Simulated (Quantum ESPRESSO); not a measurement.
# LaSb (invented, zincblende type): band edges, effective masses and transport

Aim: where do the bands of LaSb (invented, zincblende type) have their extrema, how heavy are electrons and holes, and what Seebeck coefficient follows?

Program: Quantum ESPRESSO 7.5. Level of theory: DFT PBE, scalar-relativistic, plane waves, GBRV ultrasoft pseudopotentials. Results are calculated unless marked as measured.

This is a report of a sequence of runs, with most program output left out.

## (1) Starting point

It takes space group F-43m (No. 216, cubic). Conventional cell: a = 8.060 Å, b = 8.060 Å, c = 8.060 Å, α = 90.00°, β = 90.00°, γ = 90.00°. Nearest to La lie 4 Sb at 3.49 Å. Nearest to Sb lie 4 La at 3.49 Å. Farther neighbours are not listed.

Coordinates:

```cif
data_structure
_symmetry_space_group_name_H-M 'F-43m'
_symmetry_Int_Tables_number 216
_cell_length_a 8.0598
_cell_length_b 8.0598
_cell_length_c 8.0598
_cell_angle_alpha 90.000
_cell_angle_beta 90.000
_cell_angle_gamma 90.000
_cell_volume 523.57
loop_
_atom_site_label
_atom_site_type_symbol
_atom_site_symmetry_multiplicity
_atom_site_Wyckoff_symbol
_atom_site_fract_x
_atom_site_fract_y
_atom_site_fract_z
_atom_site_occupancy
La1 La 4 a 0.00000 0.00000 0.00000 1
Sb1 Sb 4 d 0.25000 0.25000 0.75000 1
```

## (2) A first look on a coarse mesh

A cheap first run: it tells metal from semiconductor and sets the mesh and the occupations of what follows.

The input, probe.in:

```
 &control
    calculation='scf',
    prefix='x',
    outdir='./tmp',
    pseudo_dir='./pseudo',
    tprnfor=.true.,
    tstress=.true.,
    verbosity='high',
 /
 &system
    ibrav=0,
    nat=2,
    ntyp=2,
    ecutwfc=40.0,
    ecutrho=240.0,
    occupations='smearing',
    smearing='gaussian',
    degauss=0.01,
 /
 &electrons
    conv_thr=1.0d-07,
    mixing_beta=0.7,
    electron_maxstep=100,
 /
ATOMIC_SPECIES
 La    138.9055  La.upf
 Sb    121.7600  Sb.upf
CELL_PARAMETERS angstrom
     0.000000000    4.029900000    4.029900000
     4.029900000    0.000000000    4.029900000
     4.029900000    4.029900000    0.000000000
ATOMIC_POSITIONS crystal
 La     0.000000000   0.000000000   0.000000000
 Sb     0.250000000   0.250000000   0.250000000
K_POINTS automatic
 4 4 4 0 0 0
```

On the command line:

```sh
> OMP_NUM_THREADS=1 mpirun -n 4 pw.x -nk 4 -in probe.in > probe.out
```

It took 11 s on 4 MPI ranks of AMD EPYC 7R13 (Zen 3), shared host; peak memory 0.2 GiB; 45 s of CPU time.

This step gave:

```yaml
free_energy: -3912.6428 eV
energy_per_atom: -1956.3214 eV
volume_per_atom: 65.45 Å³
pressure: -5.365 GPa
gap_on_the_ground_state_mesh: 1.276 eV
```

The cell starts stretched (-5.4 GPa), and the mesh shows a gap of 1.28 eV.

## (3) Relaxation

Band edges move by tens of meV for each per cent of volume, so cell and ions are relaxed before anything is read from the bands.

The input, relax.in:

```
 &control
    calculation='vc-relax',
    prefix='x',
    outdir='./tmp',
    pseudo_dir='./pseudo',
    tprnfor=.true.,
    tstress=.true.,
    forc_conv_thr=2.0d-05,
    etot_conv_thr=1.0d-07,
    nstep=40,
 /
 &system
    ibrav=0,
    nat=2,
    ntyp=2,
    ecutwfc=40.0,
    ecutrho=240.0,
    occupations='fixed',
    nbnd=15,
 /
 &electrons
    conv_thr=1.0d-11,
    mixing_beta=0.7,
    electron_maxstep=100,
 /
 &ions
 /
 &cell
    press_conv_thr=0.1,
 /
ATOMIC_SPECIES
 La    138.9055  La.upf
 Sb    121.7600  Sb.upf
CELL_PARAMETERS angstrom
     0.000000000    4.029900000    4.029900000
     4.029900000    0.000000000    4.029900000
     4.029900000    4.029900000    0.000000000
ATOMIC_POSITIONS crystal
 La     0.000000000   0.000000000   0.000000000
 Sb     0.250000000   0.250000000   0.250000000
K_POINTS automatic
 6 6 6 0 0 0
```

On the command line:

```sh
> OMP_NUM_THREADS=1 mpirun -n 4 pw.x -nk 4 -in relax.in > relax.out
```

Run time: 2.2 min. Hardware: 4 MPI ranks; peak memory 0.21 GiB.

The steps of the relaxation:

| step | energy less that of the first step (eV) | largest force (eV/Å) | volume (Å³) |
| --- | --- | --- | --- |
| 1 | 0.0000 | 0.0000 | 130.89 |
| 2 | -0.1166 | 0.0000 | 127.35 |
| 3 | -0.2785 | 0.0000 | 122.15 |
| 4 | -0.4868 | 0.0000 | 114.63 |
| 5 | -0.6976 | 0.0000 | 103.93 |
| 6 | -0.7443 | 0.0000 | 94.07 |
| 7 | -0.7504 | 0.0000 | 96.71 |
| 8 | -0.7505 | 0.0000 | 96.44 |
| 9 | -0.7505 | 0.0000 | 96.43 |
| 10 | -0.7405 | 0.0000 | 96.43 |

| conventional cell, symmetrised | before | after | change |
| --- | --- | --- | --- |
| a (Å) | 8.060 | 7.279 | -9.7 % |
| b (Å) | 8.060 | 7.279 | -9.7 % |
| c (Å) | 8.060 | 7.279 | -9.7 % |
| volume (Å³/atom) | 65.45 | 48.22 | -26.3 % |

Final coordinates:

```
La Sb
1.0
     0.00000    3.63967    3.63967
     3.63967    0.00000    3.63967
     3.63967    3.63967    0.00000
La Sb
1 1
Direct
  0.00000 0.00000 0.00000
  0.25000 0.25000 0.25000
```

This step gave:

| Item | Value |
| --- | --- |
| free energy | -3913.3836 eV |
| energy per atom | -1956.6918 eV |
| volume per atom | 48.22 Å³ |
| pressure | 0.031 GPa |
| gap on the ground-state mesh | 1.330 eV |

The cell shrank by 26.3 % in volume.

## (4) Ground state

The self-consistent density of the unstrained cell, on which its band runs build.

The input, scf.in:

```
 &control
    calculation='scf',
    prefix='x',
    outdir='./tmp',
    pseudo_dir='./pseudo',
    tprnfor=.true.,
    tstress=.true.,
 /
 &system
    ibrav=0,
    nat=2,
    ntyp=2,
    ecutwfc=40.0,
    ecutrho=240.0,
    occupations='fixed',
    nbnd=15,
 /
 &electrons
    conv_thr=1.0d-12,
    mixing_beta=0.7,
    electron_maxstep=100,
 /
ATOMIC_SPECIES
 La    138.9055  La.upf
 Sb    121.7600  Sb.upf
CELL_PARAMETERS angstrom
     0.000000000    3.639672518    3.639672518
     3.639672518    0.000000000    3.639672518
     3.639672518    3.639672518    0.000000000
ATOMIC_POSITIONS crystal
 La     0.000000000   0.000000000   0.000000000
 Sb     0.250000000   0.250000000   0.250000000
K_POINTS automatic
 6 6 6 0 0 0
```

On the command line:

```sh
> OMP_NUM_THREADS=1 mpirun -n 4 pw.x -nk 4 -in scf.in > scf.out
```

Run time: 10 s. Hardware: 4 MPI ranks; peak memory 0.19 GiB.

At this level the gap is 1.33 eV on the k-mesh of the self-consistent run, which can miss the band edges.

## (5) Bands over the whole zone

Transport needs the bands over the whole zone. They are solved at fixed density on 16×16×16 points, with empty bands.

The input, nscf.in:

```
 &control
  verbosity = 'high'
    calculation='nscf',
    prefix='x',
    outdir='./tmp',
    pseudo_dir='./pseudo',
 /
 &system
  nbnd = 21
    ibrav=0,
    nat=2,
    ntyp=2,
    ecutwfc=40.0,
    ecutrho=240.0,
    occupations='fixed',
 /
 &electrons
  diago_full_acc = .true.
  diago_thr_init = 1.0d-9
    conv_thr=1.0d-12,
    mixing_beta=0.7,
    electron_maxstep=100,
 /
ATOMIC_SPECIES
 La    138.9055  La.upf
 Sb    121.7600  Sb.upf
CELL_PARAMETERS angstrom
     0.000000000    3.639672518    3.639672518
     3.639672518    0.000000000    3.639672518
     3.639672518    3.639672518    0.000000000
ATOMIC_POSITIONS crystal
 La     0.000000000   0.000000000   0.000000000
 Sb     0.250000000   0.250000000   0.250000000
K_POINTS automatic
 16 16 16 0 0 0
```

On the command line:

```sh
> OMP_NUM_THREADS=1 mpirun -n 4 pw.x -nk 4 -in nscf.in > nscf.out
```

The job ended after 22 s (4 MPI ranks; peak memory 0.15 GiB; 87 s of CPU time).

Numbers from this step:

- gap on the band mesh: 1.308 eV

## (6) Bands along a path

The levels are followed along a path through the zone.

A path through the symmetry points, for the eye.

bands.in, as its differences from nscf.in of step 5:

```diff
@@ -2,3 +2,3 @@
   verbosity = 'high'
-    calculation='nscf',
+    calculation='bands',
     prefix='x',
@@ -33,3 +33,12 @@
  Sb     0.250000000   0.250000000   0.250000000
-K_POINTS automatic
- 16 16 16 0 0 0
+K_POINTS crystal
+ 50
+   0.000000000  0.000000000  0.000000000 1
+  -0.062500000 -0.062500000  0.000000000 1
+  -0.125000000 -0.125000000  0.000000000 1
+  -0.187500000 -0.187500000  0.000000000 1
+  -0.250000000 -0.250000000  0.000000000 1
+  -0.312500000 -0.312500000  0.000000000 1
+  -0.375000000 -0.375000000  0.000000000 1
+  -0.437500000 -0.437500000  0.000000000 1
+      [... 42 more points cut here ...]
```

On the command line:

```sh
> OMP_NUM_THREADS=1 mpirun -n 4 pw.x -nk 4 -in bands.in > bands.out
```

Wall time 8.8 s (4 MPI ranks); peak memory 0.15 GiB; 35 s of CPU time.

The electronic bands at the labelled points (eV, zero at the Fermi or highest occupied level of the dense run; v1 is the highest filled band, c1 the lowest empty one):

| point | v3 | v2 | v1 | c1 | c2 | c3 | c4 |
| --- | --- | --- | --- | --- | --- | --- | --- |
| Γ | -0.92 | -0.92 | -0.92 | 1.68 | 2.32 | 2.32 | 2.32 |
| halfway | -1.46 | -0.56 | -0.56 | 1.63 | 2.18 | 2.29 | 2.34 |
| X | -1.68 | -0.02 | -0.02 | 1.38 | 2.17 | 2.27 | 2.32 |
| halfway | -1.58 | -0.14 | -0.07 | 1.36 | 2.18 | 2.26 | 2.32 |
| U | -1.34 | -0.44 | -0.21 | 1.36 | 2.22 | 2.23 | 2.32 |
| jump to K | -1.34 | -0.44 | -0.21 | 1.36 | 2.22 | 2.23 | 2.32 |
| halfway | -1.25 | -0.72 | -0.68 | 2.03 | 2.10 | 2.23 | 2.31 |
| Γ | -0.92 | -0.92 | -0.92 | 1.68 | 2.32 | 2.32 | 2.32 |
| halfway | -1.23 | -0.75 | -0.75 | 2.07 | 2.18 | 2.18 | 2.30 |
| L | -1.21 | -0.61 | -0.61 | 2.12 | 2.21 | 2.22 | 2.22 |
| halfway | -1.08 | -0.82 | -0.37 | 1.74 | 2.18 | 2.25 | 2.29 |
| W | -1.01 | -0.94 | 0.00 | 1.31 | 2.16 | 2.25 | 2.30 |
| halfway | -1.49 | -0.34 | -0.01 | 1.34 | 2.16 | 2.26 | 2.31 |
| X | -1.68 | -0.02 | -0.02 | 1.38 | 2.17 | 2.27 | 2.32 |

The path shows a direct gap of 1.31 eV (valence top at W, conduction bottom at W).

## (7) Search between mesh points

An extremum need not lie on a mesh point. Small steps around each candidate give slope and curvature, and a Newton step moves towards the true extremum.

bands.in, as its differences from that of step 6:

```diff
@@ -34,11 +34,11 @@
 K_POINTS crystal
- 50
-   0.000000000  0.000000000  0.000000000 1
-  -0.062500000 -0.062500000  0.000000000 1
-  -0.125000000 -0.125000000  0.000000000 1
-  -0.187500000 -0.187500000  0.000000000 1
-  -0.250000000 -0.250000000  0.000000000 1
-  -0.312500000 -0.312500000  0.000000000 1
-  -0.375000000 -0.375000000  0.000000000 1
-  -0.437500000 -0.437500000  0.000000000 1
-      [... 42 more points cut here ...]
+ 38
+   0.062500000  0.437500000 -0.375000000 1
+   0.062500000  0.464563294 -0.347936706 1
+   0.089563294  0.437500000 -0.347936706 1
+   0.089563294  0.464563294 -0.375000000 1
+   0.081636639  0.456636639 -0.336726723 1
+   0.043363361  0.456636639 -0.375000000 1
+   0.081636639  0.475773277 -0.355863361 1
+   0.043363361  0.437500000 -0.355863361 1
+      [... 30 more points cut here ...]
```

Elapsed: 6.8 s, on 4 MPI ranks; peak memory 0.15 GiB; 27 s of CPU time.

## (8) Locating the extrema

bands.in, as its differences from that of step 7:

```diff
@@ -35,10 +35,10 @@
  38
-   0.062500000  0.437500000 -0.375000000 1
-   0.062500000  0.464563294 -0.347936706 1
-   0.089563294  0.437500000 -0.347936706 1
-   0.089563294  0.464563294 -0.375000000 1
-   0.081636639  0.456636639 -0.336726723 1
-   0.043363361  0.456636639 -0.375000000 1
-   0.081636639  0.475773277 -0.355863361 1
-   0.043363361  0.437500000 -0.355863361 1
+   0.114531161  0.461720918 -0.347189757 1
+   0.114531161  0.470742016 -0.338168659 1
+   0.123552259  0.461720918 -0.338168659 1
+   0.123552259  0.470742016 -0.347189757 1
+   0.120910040  0.468099797 -0.334431998 1
+   0.108152281  0.468099797 -0.347189757 1
+   0.120910040  0.474478677 -0.340810878 1
+   0.108152281  0.461720918 -0.340810878 1
       [... 30 more points cut here ...]
```

It took 7.1 s on 4 MPI ranks; peak memory 0.15 GiB.

## (9) Curvature at the band edges

Central differences along 13 directions give the curvature at each extremum. Two step lengths are used, which the caption names.

bands.in, as its differences from that of step 8:

```diff
@@ -34,11 +34,11 @@
 K_POINTS crystal
- 38
-   0.114531161  0.461720918 -0.347189757 1
-   0.114531161  0.470742016 -0.338168659 1
-   0.123552259  0.461720918 -0.338168659 1
-   0.123552259  0.470742016 -0.347189757 1
-   0.120910040  0.468099797 -0.334431998 1
-   0.108152281  0.468099797 -0.347189757 1
-   0.120910040  0.474478677 -0.340810878 1
-   0.108152281  0.461720918 -0.340810878 1
-      [... 30 more points cut here ...]
+ 212
+   0.250000000 -0.500000000 -0.250000000 1
+   0.250000000 -0.476829125 -0.226829125 1
+   0.273170875 -0.500000000 -0.226829125 1
+   0.273170875 -0.476829125 -0.250000000 1
+   0.266384283 -0.483615717 -0.217231434 1
+   0.233615717 -0.483615717 -0.250000000 1
+   0.266384283 -0.467231434 -0.233615717 1
+   0.233615717 -0.500000000 -0.233615717 1
+      [... 204 more points cut here ...]
```

Elapsed: 28 s, on 4 MPI ranks; peak memory 0.15 GiB.

Numbers from this step:

| Quantity | Value |
| --- | --- |
| gap | 1.308 eV |
| least direct gap at the extrema | 1.308 eV |

Principal masses from central differences at 0.008 and 0.03 1/Å; none where several bands meet, where no mass tensor could be fitted or where the gap at the point is too small for a parabola; 0.04 and 0.08 1/Å away from Γ, extrapolated to zero step, since the plane-wave count jumps with k; further search points (duplicates, points on the flank of a listed extremum, points without a mass tensor) are left out. Band extrema:

| band | point | k1 | k2 | k3 | valleys in the zone | degeneracy | E - E_VBM (eV) | direct gap there (eV) | m1 (m_e) | m2 (m_e) | m3 (m_e) | DOS mass of one valley (m_e) | conductivity mass (m_e) | non-parabolicity (1/eV) |
| --- | --- | --- | --- | --- | --- | --- | --- | --- | --- | --- | --- | --- | --- | --- |
| conduction | W | 0.25 | -0.5 | -0.25 | 6 | 1 | 1.308 | 1.308 | 0.765 | 0.765 | 4.37 | 1.37 | 1.06 | - |
| conduction | Γ-X 0.82 | 0 | 0.4093 | 0.4093 | 6 | 1 | 1.358 | 1.484 | 1.18 | 1.18 | 1.49 | 1.27 | 1.27 | - |
| valence | W | 0.25 | -0.5 | -0.25 | 6 | 1 | 0 | 1.308 | 0.653 | 0.653 | 14 | 1.82 | 0.957 | - |

Cartesian directions of the cell. Directional masses, by row:

| band | point | branch from the edge | offset from the edge (eV) | m along 100 (m_e) | m along 010 (m_e) | m along 001 (m_e) | m along 110 (m_e) | m along 101 (m_e) | m along 011 (m_e) | m along 111 (m_e) |
| --- | --- | --- | --- | --- | --- | --- | --- | --- | --- | --- |
| conduction | W | 1 | 0 | 0.765 | 4.36 | 0.765 | 1.3 | 0.765 | 1.3 | 1.06 |
| conduction | Γ-X 0.82 | 1 | 0 | 1.48 | 1.18 | 1.18 | 1.31 | 1.31 | 1.18 | 1.27 |
| valence | W | 1 | 0 | 0.653 | 14 | 0.653 | 1.25 | 0.653 | 1.25 | 0.957 |

Band alignment, in eV, zero at the valence-band maximum:

|  | energy (eV) |
| --- | --- |
| conduction W | 1.31 |
| conduction general | 1.33 |
| conduction Γ-X 0.82 | 1.36 |
| valence W | 0.00 |

The refined gap is 1.308 eV, 22 meV under the value on the ground-state mesh, which misses an extremum. Spin–orbit coupling is left out, and with these heavy atoms it can move the edges and change the masses.

(Continued in part 2 of 2.)

[Launcher and loader lines and one remark on files are left out of these logs.]

[Logs are printed without paths, hosts, clocks, repeated set-up lines and the standing remarks that a program may print on its own settings, such as how far it seeks lower states.]

[Hosts, paths, dates, database ids (printed as entryN), source tags and the programs' standing remarks are cut or masked in the printed files.]
